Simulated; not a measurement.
# ZnBr2 (model cell, started as fluorite): from the cell to its phonons, part 2 of 2

Aim: the phonons of ZnBr2 (model cell, started as fluorite) at a cell relaxed beforehand at this level. After the zone centre comes a 4×4×4 q mesh on a 12×12×12 k mesh.

DFT PBE, scalar-relativistic, plane waves, PAW.

So far. Step 2 (Linear response at the zone centre): Before it was imposed, the acoustic sum rule was missed by 2.1e-5 eV/Å². Small misses are needed for a sound result but don't prove that mesh and cutoff are converged. The lowest optical mode is imaginary, 76.5i cm⁻¹, so the energy falls along it.

The structure was built from a prototype and need not be the compound's stable phase.

### 3. Response at finite wavevector

Stability and thermal properties need the whole zone. Linear response on a 4×4×4 q mesh gives force constants as far as a supercell of that size would.

input.yaml reads:

```yaml
crystal:
  lattice:
    - [0.0, 3.3795944812, 3.3795944812]
    - [3.3795944812, 0.0, 3.3795944812]
    - [3.3795944812, 3.3795944812, 0.0]
  atoms:
    - { symbol: Zn, position: [0.0, 0.0, 0.0] }
    - { symbol: Br, position: [0.25, 0.25, 0.25] }
    - { symbol: Br, position: [0.75, 0.75, 0.75] }
kpoints:
  mp_grid: { grid: [12, 12, 12] }
hamiltonian:
  xc: pbe
scf:
  occupations: { method: methfessel_paxton, width: 0.15 }
output:
  eigenvalues: true
phonons:
  method: dfpt
  qmesh: [4, 4, 4]
  temperatures: { t_max: 1000, t_step: 50 }
  qpath:
    path:
      - [[0.0, 0.0, 0.0], [0.5, 0.0, 0.5], [0.625, 0.25, 0.625]]
      - [[0.375, 0.375, 0.75], [0.0, 0.0, 0.0], [0.5, 0.5, 0.5], [0.5, 0.25, 0.75], [0.5, 0.0, 0.5]]
    npoints: 10
```

Launch:

```bash
> dft run input.yaml --threads 4 --pin off --max-ram 7168MiB --backend cpu --events-out ev --progress --plain --runs-dir out
```

Numbers of over 12 decimals in the logs are rounded to 6 here.

Log:

```text
Warning: phonons: the dynamical matrix that this run interpolates holds no multipole term above the dipole-dipole one, and a site of this crystal is no centre of inversion, so its interpolated transverse optical and acoustic branches and sound speeds can stay off near Gamma, and the density of states and the thermodynamics with them. What a run solves at a wave vector of phonons.qpoints, Gamma apart, where the deck admits one, is free of this, and under fd what a larger phonons.supercell samples
[...]
Crystal: 3 atoms, lattice volume = 77.201 Å³
Basis set: ecut = 420 eV, 1459 PW (Γ), exchange–correlation on 64×64×64 points (8 copies of the dense FFT grid, shifted against one another)
Bands: 17, of which v1, the nominal top of the filled ones, is band 13 counted from 1 (12 counted from 0)
Symmetry: 48 space group operations
k-points: 72 of 1728
[...]
SCF iter   1: F=—  HF=-8886.328474 eV  |F-HF|=—  |Δ(HF+E_count)|=         —  Δρ=2.70e-3  dr2=4.55e-3  ethr=1.77e-3  ⟨swp⟩=5.6  Hψ=6353  notcnv=0
[...]
SCF iter  10: F=-8886.327126 eV  HF=-8886.327126 eV  |F-HF|=0.00e0  |Δ(HF+E_count)|=  1.27e-11  S|Δr|=    0.00e0  Δρ=4.85e-9  dr2=2.11e-14  ethr=1.00e-12  ⟨swp⟩=6.3  Hψ=6199  notcnv=0
SCF 1 converged in 10 iterations: F = -8886.327126 eV  dr2 = 2.11e-14
[...]
iter 1 solved again at ethr=2.07e-6 eV; its pass at ethr=3.10e-3 eV (dr2=5.38e-4 eV) is discarded
SCF iter   1: F=—  HF=-8886.327126 eV  |F-HF|=—  |Δ(HF+E_count)|=         —  Δρ=2.90e-6  dr2=2.17e-9  ethr=2.07e-6  ⟨swp⟩=3.2  Hψ=9757  notcnv=0
eigensolver tolerance schedule: the retry pair's looser diagonalisation over-reported the residual by 247718.37 of it (diagonalisation noise at an unbounded share of the residual, at the tolerance the schedule requests for it); recorded, not acted on — ethr = c·dr2/N_el stays at c = 1.0e-1
[...]
SCF iter   2: F=—  HF=-8886.327126 eV  |F-HF|=—  |Δ(HF+E_count)|=   1.50e-7  S|Δr|=    0.00e0  Δρ=2.89e-6  dr2=3.32e-9  ethr=8.36e-12  ⟨swp⟩=4.6  Hψ=4220  notcnv=0
[...]
SCF iter   8: F=-8886.327126 eV  HF=-8886.327126 eV  |F-HF|=0.00e0  |Δ(HF+E_count)|=  3.64e-12  S|Δr|=    0.00e0  Δρ=8.44e-8  dr2=1.87e-12  ethr=1.00e-12  ⟨swp⟩=2.6  Hψ=2428  notcnv=0
SCF 2 converged in 8 iterations: F = -8886.327126 eV  dr2 = 1.87e-12
phonons: the bands overlap, so this run is a metal and interpolates without the dipole-dipole term. If the crystal is really an insulator or semiconductor, its LO-TO splitting is missing
NSCF: frozen V_eff on 72 k-points
[...]
DFPT response loops at q = (0, 0, 0) (fractional): preconditioner auto → Kerker (q_TF=auto, 2.276 Å⁻¹) (partly filled bands, converged f_vac=0.063); β = 1.00, the filter's whole step (`scf.mixing.beta` (0.50) is not read by the response loops under this deck's `scf.mixing.preconditioner`; to damp them name `kerker` or `kerker_dos`, under which they read `scf.mixing.beta`, and type it under 1.00, their step now; both keys bind the ground state too); Broyden in place of MSR1
[...]
SCF converged after 10 iterations
[...]
Free energy (F): -8886.327126 eV
[...]
Internal energy: -8886.329166 eV  (E = F + TS)
E sigma→0 (E₀):  -8886.327636 eV
Entropy (-TS):   0.002040 eV (0.680 meV/atom)
Fermi energy:    4.538012 eV
[...]
--- Band table (eV; the first three rows and the last of 72) ---
  k-point 0: bands = [... 9 lower, 1.8792, 3.4241, 3.4241, 3.4241, 4.0783, 8.7182, 8.7182, 8.7182]
  k-point 1: bands = [... 9 lower, 1.8765, 2.9364, 3.3690, 3.3690, 4.6535, 8.7646, 8.8171, 8.8171]
  k-point 2: bands = [... 9 lower, 1.8730, 2.4386, 3.2188, 3.2188, 5.4155, 8.9890, 9.1043, 9.1043]
  k-point 71: bands = [... 9 lower, 2.0945, 2.0945, 4.3309, 4.3703, 6.2067, 10.3599, 11.0918, 11.0918]
--- Phonons (Γ-DFPT): 2 representative perturbations + reference (Σ response iterations 7) ---
  ASR residual: 1.969e-5 → 0.000e0 eV/Å²; symmetrization residual: 9.958e-7 eV/Å²
  ASR residual per site (eV/Å²): 9.95e-6 1.97e-5 1.97e-5
  Γ frequencies (cm⁻¹): -76.51 -76.51 -76.51 0.00 0.00 0.00 112.21 112.21 112.21
--- Phonons (arbitrary-q DFPT): 8 irreducible q on the 4×4×4 mesh ---
  q = [0.0000, 0.0000, 0.0000] (star 1, of the zone-centre solve; hermiticity 9.49e-7, symmetrization 5.50e-12): -76.51 -76.51 -76.51 -0.00 0.00 0.00 112.21 112.21 112.21
  q = [0.0000, 0.0000, 0.2500] (star 8, 2 solved perturbations on 936 of 1728 k-point pairs; hermiticity 7.46e-7, symmetrization 1.35e-7): -77.67 -77.67 -30.36 51.27 51.27 107.03 109.11 109.11 124.42
[...]
q = [0.0000, 0.2500, 0.2500] (star 6, 4 solved perturbations in 1608 linear systems a pass and spin channel, the states on 510 of 1728 k-point pairs; hermiticity 1.67e-6, symmetrization 2.30e-8): -88.83 -88.83 -59.88 -59.88 -33.30 97.16 130.69 132.18 132.18
[...]
sum rule: each row above includes the acoustic sum rule's correction from the zone centre's row sums; it moved no ω² by more than (0.26 cm⁻¹)²
  mesh force constants: q→R imaginary residual 2.03e-17; ASR residual 1.969e-5 → 0.000e0 eV/Å²; symmetrization residual 1.776e-15 eV/Å²
  interpolated dispersion: 62 rows × 9 modes
  density of states and harmonic sums: on the 16×16×16 q-mesh, interpolated from the force constants of a 4×4×4 supercell (no non-analytic term)
  largest difference from the sums on the solved wave vectors: F 2.55e-2 eV, S 2.97e-5 and C_V 5.79e-6 eV/K
  zero-point energy: 0.032463 eV/cell   skipped modes (ω ≤ 0): 608, of them read as no rigid motion or as one in doubt: 605 (4.216e0 modes/cell left out, lowest -145.49 cm⁻¹)   left out of the sums: 4.69e-1 of the cell's modes: C_V's classical limit lies that fraction below 3 k_B per atom; for a crystal, a wire or a layer, F and S can be off by more, and a phonons.interpolated_qmesh denser along its periods is the remedy for the sampling
```

Elapsed: 9.3 min, on 4 threads of Arm Neoverse V2, shared host; peak memory 4 GiB.

This step gave:

- sum-rule residual before enforcement: 1.97e-5 eV/Å²
- lowest frequency on the path: -145.5 cm⁻¹
- highest frequency on the path or at a solved wavevector: 160.9 cm⁻¹
- lowest mode on the q mesh (acoustic modes at Γ apart): -145.5 cm⁻¹

Frequencies (cm⁻¹) solved at each irreducible wavevector; negative means imaginary. Frequencies by wavevector, by row:

| q in reciprocal lattice units | star | mode 1 | mode 2 | mode 3 | mode 4 | mode 5 | mode 6 | mode 7 | mode 8 | mode 9 |
| --- | --- | --- | --- | --- | --- | --- | --- | --- | --- | --- |
| 0 0 0 | 1 | -76.5 | -76.5 | -76.5 | 0 | 0 | 0 | 112.2 | 112.2 | 112.2 |
| 0 0 0.25 | 8 | -77.7 | -77.7 | -30.4 | 51.3 | 51.3 | 107 | 109.1 | 109.1 | 124.4 |
| 0 0 -0.5 | 4 | -81.2 | -81.2 | -47.8 | 85.3 | 85.3 | 96.5 | 96.5 | 103.5 | 120.1 |
| 0 0.25 0.25 | 6 | -88.8 | -88.8 | -59.9 | -59.9 | -33.3 | 97.2 | 130.7 | 132.2 | 132.2 |
| 0 0.25 -0.5 | 24 | -105.2 | -84 | -82.9 | -58 | -53.4 | 94.4 | 132.1 | 134.5 | 147.8 |
| 0 0.25 -0.25 | 12 | -101.1 | -76.8 | -76.6 | 33.7 | 57.9 | 86.5 | 108.1 | 122.1 | 145.5 |
| 0 -0.5 -0.5 | 3 | -145.5 | -104.3 | -104.3 | -81 | -81 | 124.8 | 144.4 | 144.4 | 160.9 |
| 0.25 -0.5 -0.25 | 6 | -127.3 | -119.7 | -79.1 | -43.4 | -43.4 | 103.1 | 103.1 | 152.9 | 155.2 |

Interpolated from a 4×4×4 q mesh. Phonon branches along the path, in cm⁻¹:

| point | branch 1 | branch 2 | branch 3 | branch 4 | branch 5 | branch 6 | branch 7 | branch 8 | branch 9 |
| --- | --- | --- | --- | --- | --- | --- | --- | --- | --- |
| Γ | -76 | -76 | -76 | 0 | 0 | 0 | 112 | 112 | 112 |
| halfway | -89 | -89 | -60 | -60 | -33 | 97 | 131 | 132 | 132 |
| X | -146 | -104 | -104 | -81 | -81 | 125 | 144 | 144 | 161 |
| halfway | -142 | -99 | -97 | -80 | -76 | 115 | 142 | 143 | 160 |
| U | -131 | -89 | -78 | -75 | -62 | 95 | 135 | 137 | 158 |
| jump to K | -131 | -89 | -78 | -75 | -62 | 95 | 135 | 137 | 158 |
| halfway | -85 | -76 | -66 | 44 | 84 | 87 | 96 | 120 | 138 |
| Γ | -76 | -76 | -76 | 0 | 0 | 0 | 112 | 112 | 112 |
| halfway | -78 | -78 | -30 | 51 | 51 | 107 | 109 | 109 | 124 |
| L | -81 | -81 | -48 | 85 | 85 | 96 | 96 | 104 | 120 |
| halfway | -93 | -93 | -79 | -34 | -7 | 99 | 106 | 140 | 142 |
| W | -127 | -120 | -79 | -43 | -43 | 103 | 103 | 153 | 155 |
| halfway | -139 | -109 | -80 | -76 | -69 | 108 | 132 | 148 | 160 |
| X | -146 | -104 | -104 | -81 | -81 | 125 | 144 | 144 | 161 |

The phonon branches as a text plot (rows in cm⁻¹):

```
    155 |        ************                           *********
    142 |       ***********  ****                    ****     ***
    129 |    ***    ***   ***    ***        ****   ***       *  *
    116 |******  ***   *    ******  ********    ****        * **
    103 | **   **       **     * ****       ******************
     91 |   *             ** *******       *     ****
     78 |   ***             *   *              ** *
     65 |   *                  * *        *  **    *
     52 |  * **              **   **        *       *
     40 |                      ***  *      *        **
     27 | *                  **   **      *
     14 |  *                        **  **           *
      1 |*                            **
    -11 | *                 *        *  *             *
    -24 |  *                              ***          *
    -37 |   *  *            *       *    *   ***      **** *
    -50 |    **            *      **            ***     *****
    -63 | *    **        **     **   *  *          **       **
    -75 |****   *************************************************
    -88 |    ****       *****  **                  ****       *
   -101 |        ********    **                        *      ***
   -114 |                   *                           ******
   -126 |         **      **                             ***
   -139 |           ******                                  *****
         Γ           X  U|K            Γ         L        W     X
```

Tetrahedra on a 16×16×16 mesh, mean over bins of 5 cm-1. Interpolated from a 4×4×4 q mesh. Phonon density of states against wavenumber; read off at these points:

wavenumber (cm⁻¹), phonon density of states (1/cm⁻¹/cell) and a bar:
```
     -148      0.000 
     -138      0.005 #
     -128      0.011 ##
     -118      0.013 ##
     -102      0.034 ######
      -92      0.044 ########
      -82      0.105 ###################
      -78      0.163 ##############################
      -72      0.031 ######
      -62      0.030 ######
      -52      0.032 ######
      -42      0.029 #####
      -28      0.011 ##
      -18      0.008 ##
       -8      0.007 #
        2      0.007 #
       12      0.007 #
       22      0.008 ##
       32      0.011 ##
       42      0.013 ##
       58      0.010 ##
       68      0.012 ##
       78      0.012 ##
       88      0.028 #####
       92      0.064 ############
       98      0.061 ###########
      108      0.054 ##########
      118      0.048 #########
      132      0.068 ############
      142      0.071 #############
      152      0.037 #######
      162      0.001
```

The partial phonon density of states has structure finer than the step of the table below, so its rows give means over 10 cm⁻¹, whole bins alone (the curve runs from -154 to 176 cm⁻¹). Peaks (cm⁻¹: height): Br -96.3: 0.0328, 94.7: 0.0418, 140.3: 0.0664; Zn -79.7: 0.139, 96.7: 0.0217.

Phonopy on the run's constants, 15x15x15 mesh, Gaussian sigma 2.4 cm-1. Interpolated from a 4×4×4 q mesh. Table of partial phonon density of states by wavenumber; means over each step; values in 1/cm⁻¹/cell:

| wavenumber (cm⁻¹) | Br | Zn |
| --- | --- | --- |
| -140 | 0.00430 | 5.9e-6 |
| -130 | 0.00941 | 5.9e-5 |
| -120 | 0.0126 | 2.4e-4 |
| -110 | 0.0205 | 0.00104 |
| -100 | 0.0300 | 0.00499 |
| -90 | 0.0285 | 0.0233 |
| -80 | 0.0233 | 0.102 |
| -70 | 0.0136 | 0.0264 |
| -60 | 0.0144 | 0.0168 |
| -50 | 0.0147 | 0.0165 |
| -40 | 0.0144 | 0.0131 |
| -30 | 0.00842 | 0.00738 |
| -20 | 0.00583 | 0.00392 |
| -10 | 0.00176 | 0.00111 |
| 0 | 0.00121 | 5.4e-4 |
| 10 | 0.00363 | 0.00247 |
| 20 | 0.00333 | 0.00282 |
| 30 | 0.00890 | 0.00495 |
| 40 | 0.00858 | 0.00551 |
| 50 | 0.00947 | 0.00232 |
| 60 | 0.00844 | 0.00159 |
| 70 | 0.00943 | 0.00168 |
| 80 | 0.0130 | 0.00320 |
| 90 | 0.0291 | 0.0139 |
| 100 | 0.0352 | 0.0183 |
| 110 | 0.0372 | 0.0102 |
| 120 | 0.0467 | 0.00727 |
| 130 | 0.0591 | 0.00560 |
| 140 | 0.0647 | 0.00245 |
| 150 | 0.0458 | 6.2e-4 |
| 160 | 0.0141 | 6.1e-5 |
| 170 | 9.2e-5 | 0 |

Symmetry leaves 8 wavevectors to solve. The lowest mode among them, the acoustic zeros apart, lies at q = (0, -0.5, -0.5) and is imaginary, 145.5i cm⁻¹, so the energy falls along it.

### 4. Another isotope, element Br, natural mass 79.904 amu

An isotope changes the mass and not the force constants, so no new electronic calculation is needed; the shifts show which modes move this element.

The same force constants with the mass of Br changed from 79.904 to 80.916 u (phonopy, no LO-TO term). Both lists are sorted by frequency; levels can cross, so a row need not hold one and the same mode. Modes under 3 cm⁻¹ are left out. Isotope shifts, by row:

| q | rank | natural mass (cm⁻¹) | changed mass (cm⁻¹) |
| --- | --- | --- | --- |
| 0 0 0 | 1 | -76.51 | -76.37 |
| 0 0 0 | 2 | -76.51 | -76.37 |
| 0 0 0 | 3 | -76.51 | -76.37 |
| 0 0 0 | 7 | 112.2 | 111.5 |
| 0 0 0 | 8 | 112.2 | 111.5 |
| 0 0 0 | 9 | 112.2 | 111.5 |
| 0 0 0.25 | 1 | -77.67 | -77.62 |
| 0 0 0.25 | 2 | -77.67 | -77.62 |
| 0 0 0.25 | 3 | -30.36 | -30.26 |
| 0 0 0.25 | 4 | 51.27 | 50.98 |
| 0 0 0.25 | 5 | 51.27 | 50.98 |
| 0 0 0.25 | 6 | 107 | 106.4 |
| 0 0 0.25 | 7 | 109.1 | 108.4 |
| 0 0 0.25 | 8 | 109.1 | 108.4 |
| 0 0 0.25 | 9 | 124.4 | 124 |
| 0 0 -0.5 | 1 | -81.21 | -81.19 |
| 0 0 -0.5 | 2 | -81.21 | -81.19 |
| 0 0 -0.5 | 3 | -47.75 | -47.66 |
| 0 0 -0.5 | 4 | 85.35 | 84.82 |
| 0 0 -0.5 | 5 | 85.35 | 84.82 |
| 0 0 -0.5 | 6 | 96.51 | 95.93 |
| 0 0 -0.5 | 7 | 96.51 | 95.93 |
| 0 0 -0.5 | 8 | 103.5 | 102.9 |
| 0 0 -0.5 | 9 | 120.1 | 119.6 |
| 0 0.25 0.25 | 1 | -88.83 | -88.57 |
| 0 0.25 0.25 | 2 | -88.83 | -88.57 |
| 0 0.25 0.25 | 3 | -59.88 | -59.68 |
| 0 0.25 0.25 | 4 | -59.88 | -59.68 |
| 0 0.25 0.25 | 5 | -33.3 | -33.09 |
| 0 0.25 0.25 | 6 | 97.16 | 97 |
| 0 0.25 0.25 | 7 | 130.7 | 130.1 |
| 0 0.25 0.25 | 8 | 132.2 | 131.4 |
| 0 0.25 0.25 | 9 | 132.2 | 131.4 |

A mode of this element alone would shift by -0.63 %. The highest zone-centre frequency without the field goes from 112.2 to 111.5 cm⁻¹ (-0.6 %).

### 5. Another isotope, element Zn, natural mass 65.38 amu

The same for Zn, from 65.38 to 67.92 u.

A mode of this element alone would shift by -1.89 %. The highest zone-centre frequency without the field goes from 112.2 to 112.2 cm⁻¹ (+0.0 %).

### 6. What came out

```json
{
  "space group (within 0.01 Å)": "Fm-3m",
  "volume per atom": "25.7 Å³",
  "electronic character": "no gap on this mesh",
  "highest optical mode at the zone centre (no LO-TO term)": "112 cm⁻¹",
  "lowest optical zone-centre mode": "-76.5 cm⁻¹",
  "lowest mode on the q mesh (acoustic modes at Γ apart)": "-145 cm⁻¹",
  "highest frequency on the path or at a solved wavevector": "161 cm⁻¹",
  "imaginary modes on the 4×4×4 q mesh": "yes"
}
```

Modes are clearly imaginary (beyond 10i cm⁻¹) at 8 of the 8 irreducible wavevectors, most at q = (0, -0.5, -0.5) (145.5i cm⁻¹), so this structure is not a minimum of the energy. The optical modes at Γ span -77 to 112 cm⁻¹ (negative means imaginary). The highest mode in this list at Γ, 112.2 cm⁻¹, is mostly motion of Br (100 % of the kinetic energy). With no gap, or one that is small against the smearing, the frequencies hang on the k mesh and the smearing, most of all near Kohn anomalies. A semilocal functional can close a gap that the real compound would have, so the metallic treatment may be an artefact of the level. The starting cell was built on a prototype and not taken from a measurement, so the phase need not exist. These are harmonic frequencies at zero temperature: anharmonic shifts, linewidths and thermal expansion are left out.

[Logs are printed without paths, hosts, clocks, repeated set-up lines and the standing remarks that a program may print on its own settings, such as how far it seeks lower states.]

[Hosts, paths, dates, database ids (printed as entryN), source tags and the programs' standing remarks are cut or masked in the printed files.]
